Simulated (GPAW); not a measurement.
Entries from a set of simulations; values are calculated unless marked as measured.

```xyz
11
Lattice="9.000 0.000 0.000 0.000 9.000 0.000 0.000 0.000 25.812" Properties=species:S:1:pos:R:3 subject="A Ge chain with one atom pushed aside at constant bond length: a series of junctions" method="GPAW LCAO, PAW setups; Landauer transmission from Green's functions with principal layers (ASE), zero bias" program="GPAW 26.7.0" settings_of_one_run="offset 0.3 Å, DZP basis, RPBE, grid spacing 0.2 Å, smearing width 0.1 eV, energies (-3, 3, 0.075) eV, broadening 0.0001 eV, 16 k-points along the leads, period 7.05 Å, temperature 300 K, bias (0.1, 0.2, 0.5, 1, 1.5, 2) V" cost="5 runs, 2.2 min in all on 1 thread of Arm Neoverse V2, shared host (the runs of this entry)" notes="The geometry was built from estimated bond lengths and not relaxed, so the numbers describe this model structure. The currents use the zero-bias T(E) throughout, which holds only while the bias is small against the distance to the nearest feature." conductance_first_and_last_member="2.98 and 2.63 G₀" largest_and_smallest="2.98 and 2.63 G₀"
Ge    4.500    4.500    1.175
Ge    4.500    4.500    3.525
Ge    4.500    4.500    5.875
Ge    4.500    4.500    8.225
Ge    4.500    4.500   10.575
Ge    4.800    4.500   12.906
Ge    4.500    4.500   15.237
Ge    4.500    4.500   17.587
Ge    4.500    4.500   19.937
Ge    4.500    4.500   22.287
Ge    4.500    4.500   24.637
```

[Logs are printed without paths, hosts, clocks, repeated set-up lines and the standing remarks that a program may print on its own settings, such as how far it seeks lower states.]

[Hosts, paths, dates, database ids (printed as entryN), source tags and the programs' standing remarks are cut or masked in the printed files.]
